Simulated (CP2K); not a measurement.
# Core excitations of dimethyl sulfoxide, part 2 of 2

Where do the core excitations of dimethyl sulfoxide lie (C K edge), and which settings decide that?

CP2K 2026.2; core excitations of dimethyl sulfoxide by linear-response TDDFT with core-valence separation.

So far. Step 4 (GW2X correction, C K edge): Against PBEh(45%) in aug-cc-pVDZ, the leading line moves by +5.92 eV, to 289.83 eV. Step 5 (Another functional, C K edge): Against PBEh(45%) in aug-cc-pVDZ, the leading line moves by +4.16 eV, to 288.07 eV; the strength of C1's goes from 0.0435 to 0.0554. The next line of C1 over the strength cut lies 1.14 eV higher, against 1.25.

## 6. GW2X on another functional, C K edge

Level of this step: core excitations by linear-response TDDFT with core-valence separation, all-electron GAPW, PBEh(60%), GW2X correction of the core level (CP2K).

Changed: functional from PBEh(45%) to PBEh(60%) and GW2X switched on. The orbitals of the earlier run with this functional and basis are copied in, so most of the SCF is skipped.

Contents of run.inp:

```
&GLOBAL
  PROJECT mol
  RUN_TYPE ENERGY
  PRINT_LEVEL LOW
  PREFERRED_DIAG_LIBRARY SCALAPACK
&END GLOBAL
&FORCE_EVAL
  &DFT
    BASIS_SET_FILE_NAME EMSL_BASIS_SETS
    POTENTIAL_FILE_NAME POTENTIAL
    AUTO_BASIS RI_XAS MEDIUM
    CHARGE 0
    &MGRID
      CUTOFF 300
      REL_CUTOFF 50
      NGRIDS 5
    &END MGRID
    &QS
      METHOD GAPW
    &END QS
    &POISSON
      PERIODIC NONE
      PSOLVER WAVELET
    &END POISSON
    &SCF
      SCF_GUESS RESTART
      EPS_SCF 1.0E-07
      MAX_SCF 60
    &END SCF
    &XC
      &XC_FUNCTIONAL
        &HYB_GGA_XC_PBEH
          _BETA 0.60
        &END HYB_GGA_XC_PBEH
      &END XC_FUNCTIONAL
      &HF
        FRACTION 0.6
        &MEMORY
          MAX_MEMORY 6000
        &END MEMORY
      &END HF
    &END XC
    &XAS_TDP
      &DONOR_STATES
        DEFINE_EXCITED BY_INDEX
        ATOM_LIST 1
        STATE_TYPES 1s
        N_SEARCH 8
        LOCALIZE
      &END DONOR_STATES
      TAMM_DANCOFF T
      N_EXCITED 30
      GRID C 150 200
      &KERNEL
        RI_REGION 3
        &XC_FUNCTIONAL
          &HYB_GGA_XC_PBEH
            _BETA 0.60
          &END HYB_GGA_XC_PBEH
        &END XC_FUNCTIONAL
        &EXACT_EXCHANGE
          FRACTION 0.6
        &END EXACT_EXCHANGE
      &END KERNEL
      &GW2X
      &END GW2X
    &END XAS_TDP
    &LOCALIZE
    &END LOCALIZE
  &END DFT
  &SUBSYS
    &CELL
      ABC 13 13 13
      PERIODIC NONE
    &END CELL
    &TOPOLOGY
      &CENTER_COORDINATES
      &END CENTER_COORDINATES
    &END TOPOLOGY
    &COORD
      C    -1.277647    0.160513   -0.476566
      S    -0.079320   -1.029202    0.213073
      C     1.367122    0.078470    0.109803
      O    -0.410465   -1.180076    1.667435
      H    -2.257253   -0.330344   -0.444311
      H    -1.012185    0.399397   -1.514946
      H    -1.286183    1.062478    0.149302
      H     1.166222    0.986085    0.694023
      H     2.212985   -0.468438    0.542771
      H     1.576724    0.321116   -0.940584
    &END COORD
    &KIND C
      BASIS_SET aug-cc-pVDZ
      POTENTIAL ALL
    &END KIND
    &KIND S
      BASIS_SET aug-cc-pVDZ
      POTENTIAL ALL
    &END KIND
    &KIND O
      BASIS_SET aug-cc-pVDZ
      POTENTIAL ALL
    &END KIND
    &KIND H
      BASIS_SET aug-cc-pVDZ
      POTENTIAL ALL
    &END KIND
  &END SUBSYS
&END FORCE_EVAL
```

Command:

```
$ OMP_NUM_THREADS=4 cp2k.psmp -i run.inp -o run.out
```

Numbers of over 12 decimals in the logs are rounded to 6 here.

The program printed:

```text
 [... SCF ...]
 Total energy:                                              -552.966613
 [...]
  # Start of calculations for donor state of type 1s for atom   1 of kind C
    The following localized MO(s) have been associated with the donor state(s)
    based on the overlap with the components of a minimal STO basis:
                                             Spin   MO index     overlap(sum)
                                                1          4          0.99341
[...]
4                        0.000001
      Final GW2X shift for this donor MO (eV):   0.546709
    Calculations done:
    First singlet XAS excitation energy (eV):                288.613436
    Ionization potentials for XPS (GW2X):                    292.900605
  !===========================================================================!
  !     End of TDDFPT driven X-rays absorption spectroscopy calculations      !
  !===========================================================================!
 ENERGY| Total FORCE_EVAL ( QS ) energy [hartree]           -551.574305
```

Run time: 15 s. Hardware: 4 threads of Arm Neoverse V1, shared host; peak memory 1.7 GiB.

The closing ENERGY line (-551.574 Ha) differs from the SCF total energy (-552.967 Ha); it is printed after the GW2X step and isn't used here.

Against PBEh(45%) in aug-cc-pVDZ, the leading line moves by +4.70 eV, to 288.61 eV. The next line of C1 over the strength cut lies 1.14 eV higher, against 1.25.

```tsv
atom	GW2X shift (eV)	core ionisation energy (eV)	leading line (eV)	term value (eV)
C1	0.55	292.90	288.61	4.29
```

## 7. Another basis, C K edge

Changed: basis from aug-cc-pVDZ to 6-311G**.

Contents of run.inp:

```
&GLOBAL
  PROJECT mol
  RUN_TYPE ENERGY
  PRINT_LEVEL LOW
  PREFERRED_DIAG_LIBRARY SCALAPACK
&END GLOBAL
&FORCE_EVAL
  &DFT
    BASIS_SET_FILE_NAME EMSL_BASIS_SETS
    POTENTIAL_FILE_NAME POTENTIAL
    AUTO_BASIS RI_XAS MEDIUM
    CHARGE 0
    &MGRID
      CUTOFF 300
      REL_CUTOFF 50
      NGRIDS 5
    &END MGRID
    &QS
      METHOD GAPW
    &END QS
    &POISSON
      PERIODIC NONE
      PSOLVER WAVELET
    &END POISSON
    &SCF
      SCF_GUESS ATOMIC
      EPS_SCF 1.0E-07
      MAX_SCF 60
    &END SCF
    &XC
      &XC_FUNCTIONAL
        &HYB_GGA_XC_PBEH
          _BETA 0.45
        &END HYB_GGA_XC_PBEH
      &END XC_FUNCTIONAL
      &HF
        FRACTION 0.45
        &MEMORY
          MAX_MEMORY 6000
        &END MEMORY
      &END HF
    &END XC
    &XAS_TDP
      &DONOR_STATES
        DEFINE_EXCITED BY_INDEX
        ATOM_LIST 1
        STATE_TYPES 1s
        N_SEARCH 8
        LOCALIZE
      &END DONOR_STATES
      TAMM_DANCOFF T
      N_EXCITED 30
      GRID C 150 200
      &KERNEL
        RI_REGION 3
        &XC_FUNCTIONAL
          &HYB_GGA_XC_PBEH
            _BETA 0.45
          &END HYB_GGA_XC_PBEH
        &END XC_FUNCTIONAL
        &EXACT_EXCHANGE
          FRACTION 0.45
        &END EXACT_EXCHANGE
      &END KERNEL
    &END XAS_TDP
    &LOCALIZE
    &END LOCALIZE
  &END DFT
  &SUBSYS
    &CELL
      ABC 13 13 13
      PERIODIC NONE
    &END CELL
    &TOPOLOGY
      &CENTER_COORDINATES
      &END CENTER_COORDINATES
    &END TOPOLOGY
    &COORD
      C    -1.277647    0.160513   -0.476566
      S    -0.079320   -1.029202    0.213073
      C     1.367122    0.078470    0.109803
      O    -0.410465   -1.180076    1.667435
      H    -2.257253   -0.330344   -0.444311
      H    -1.012185    0.399397   -1.514946
      H    -1.286183    1.062478    0.149302
      H     1.166222    0.986085    0.694023
      H     2.212985   -0.468438    0.542771
      H     1.576724    0.321116   -0.940584
    &END COORD
    &KIND C
      BASIS_SET 6-311G**
      POTENTIAL ALL
    &END KIND
    &KIND S
      BASIS_SET 6-311G**
      POTENTIAL ALL
    &END KIND
    &KIND O
      BASIS_SET 6-311G**
      POTENTIAL ALL
    &END KIND
    &KIND H
      BASIS_SET 6-311G**
      POTENTIAL ALL
    &END KIND
  &END SUBSYS
&END FORCE_EVAL
```

The program printed:

```text
 [... SCF ...]
 Total energy:                                              -552.953988
 [...]
  # Start of calculations for donor state of type 1s for atom   1 of kind C
    The following localized MO(s) have been associated with the donor state(s)
    based on the overlap with the components of a minimal STO basis:
                                             Spin   MO index     overlap(sum)
                                                1          4          0.99981
    The next best overlap for spin 1 is 0.00000 for MO with index    1
    Mulliken population analysis retricted to the associated MO(s) yields:
                                                  Spin  MO index     charge
                                                     1         4      1.000
    Calculations done:
    First singlet XAS excitation energy (eV):                283.803555
  !===========================================================================!
  !     End of TDDFPT driven X-rays absorption spectroscopy calculations      !
  !===========================================================================!
 ENERGY| Total FORCE_EVAL ( QS ) energy [hartree]           -552.953988
```

It took 36 s on 4 threads; peak memory 1.5 GiB.

Against PBEh(45%) in aug-cc-pVDZ, the leading line moves by -0.11 eV, to 283.80 eV; the strength of C1's goes from 0.0435 to 0.0495. The next line of C1 over the strength cut lies 0.95 eV higher, against 1.25.

```tsv
atom	energy (eV)	states	strength, one atom
C1 (bonded to S and 3 H), 2 alike	283.80	1	0.0495
	284.75	1	0.0032
	285.19	1	0.0275
	285.45	1	0.0374
```

## 8. Scalar relativity, C K edge

Changed: relativity from none to ZORA.

Contents of run.inp:

```
&GLOBAL
  PROJECT mol
  RUN_TYPE ENERGY
  PRINT_LEVEL LOW
  PREFERRED_DIAG_LIBRARY SCALAPACK
&END GLOBAL
&FORCE_EVAL
  &DFT
    BASIS_SET_FILE_NAME EMSL_BASIS_SETS
    POTENTIAL_FILE_NAME POTENTIAL
    AUTO_BASIS RI_XAS MEDIUM
    CHARGE 0
    &MGRID
      CUTOFF 300
      REL_CUTOFF 50
      NGRIDS 5
    &END MGRID
    &QS
      METHOD GAPW
    &END QS
    &POISSON
      PERIODIC NONE
      PSOLVER WAVELET
    &END POISSON
    &SCF
      SCF_GUESS ATOMIC
      EPS_SCF 1.0E-07
      MAX_SCF 60
    &END SCF
    &RELATIVISTIC
      METHOD ZORA
      ZORA_TYPE MP
      TRANSFORMATION ATOM
    &END RELATIVISTIC
    &XC
      &XC_FUNCTIONAL
        &HYB_GGA_XC_PBEH
          _BETA 0.45
        &END HYB_GGA_XC_PBEH
      &END XC_FUNCTIONAL
      &HF
        FRACTION 0.45
        &MEMORY
          MAX_MEMORY 6000
        &END MEMORY
      &END HF
    &END XC
    &XAS_TDP
      &DONOR_STATES
        DEFINE_EXCITED BY_INDEX
        ATOM_LIST 1
        STATE_TYPES 1s
        N_SEARCH 8
        LOCALIZE
      &END DONOR_STATES
      TAMM_DANCOFF T
      N_EXCITED 30
      GRID C 150 200
      &KERNEL
        RI_REGION 3
        &XC_FUNCTIONAL
          &HYB_GGA_XC_PBEH
            _BETA 0.45
          &END HYB_GGA_XC_PBEH
        &END XC_FUNCTIONAL
        &EXACT_EXCHANGE
          FRACTION 0.45
        &END EXACT_EXCHANGE
      &END KERNEL
    &END XAS_TDP
    &LOCALIZE
    &END LOCALIZE
  &END DFT
  &SUBSYS
    &CELL
      ABC 13 13 13
      PERIODIC NONE
    &END CELL
    &TOPOLOGY
      &CENTER_COORDINATES
      &END CENTER_COORDINATES
    &END TOPOLOGY
    &COORD
      C    -1.277647    0.160513   -0.476566
      S    -0.079320   -1.029202    0.213073
      C     1.367122    0.078470    0.109803
      O    -0.410465   -1.180076    1.667435
      H    -2.257253   -0.330344   -0.444311
      H    -1.012185    0.399397   -1.514946
      H    -1.286183    1.062478    0.149302
      H     1.166222    0.986085    0.694023
      H     2.212985   -0.468438    0.542771
      H     1.576724    0.321116   -0.940584
    &END COORD
    &KIND C
      BASIS_SET aug-cc-pVDZ
      POTENTIAL ALL
    &END KIND
    &KIND S
      BASIS_SET aug-cc-pVDZ
      POTENTIAL ALL
    &END KIND
    &KIND O
      BASIS_SET aug-cc-pVDZ
      POTENTIAL ALL
    &END KIND
    &KIND H
      BASIS_SET aug-cc-pVDZ
      POTENTIAL ALL
    &END KIND
  &END SUBSYS
&END FORCE_EVAL
```

The program printed:

```text
 [... SCF ...]
 Total energy:                                              -554.579353
 [...]
  # Start of calculations for donor state of type 1s for atom   1 of kind C
    The following localized MO(s) have been associated with the donor state(s)
    based on the overlap with the components of a minimal STO basis:
                                             Spin   MO index     overlap(sum)
                                                1          4          0.98950
    The next best overlap for spin 1 is 0.00000 for MO with index    1
    Mulliken population analysis retricted to the associated MO(s) yields:
                                                  Spin  MO index     charge
                                                     1         4      0.989
    Calculations done:
    First singlet XAS excitation energy (eV):                284.203873
  !===========================================================================!
  !     End of TDDFPT driven X-rays absorption spectroscopy calculations      !
  !===========================================================================!
 ENERGY| Total FORCE_EVAL ( QS ) energy [hartree]           -554.579353
```

The job ended after 41 s (4 threads; peak memory 1.7 GiB; 1.7 min of CPU time).

Against PBEh(45%) in aug-cc-pVDZ, the leading line moves by +0.29 eV, to 284.20 eV.

## 9. The C K edge level by level

```tsv
level	exact exchange (%)	C1 (eV)
PBEh(45%)	45	283.91
PBEh(60%)	60	288.07
PBEh(45%) + GW2X	45	289.83
PBEh(60%) + GW2X	60	288.61
```

Leading lines.

## 10. What came out

| Item | Value |
| --- | --- |
| C 1s ionisation energy, PBEh(45%) + GW2X | C1 292.71 eV |
| C K edge, leading lines, PBEh(45%) + GW2X | C1 289.83 eV |

**Reading.** ZORA raises the C K line by 0.29 eV in this basis. With GW2X the ionisation energy of C1 follows the functional less (292.71 and 292.90 eV) than the term value does (2.88 and 4.29 eV). At the C K edge the leading line of C1 moves from 283.9 eV (PBEh(45%)) to 288.1 eV (PBEh(60%)); with GW2X it lies at 289.8 eV (PBEh(45%)) and 288.6 eV (PBEh(60%)). Lines are vertical, at one geometry, with no vibrational structure. GW2X ionisation energies and lines can be off by 1 to 2 eV either way, and a good line position may hide errors that cancel. These values hold no scalar relativity, about 0.1 eV for C 1s. Rydberg lines, and the discretised continuum above threshold, depend on the basis and the box.

[Banner, clock and machine lines of the logs are left out without a mark of their own.]

[Logs are printed without paths, hosts, clocks, repeated set-up lines and the standing remarks that a program may print on its own settings, such as how far it seeks lower states.]

[Hosts, paths, dates, database ids (printed as entryN), source tags and the programs' standing remarks are cut or masked in the printed files.]
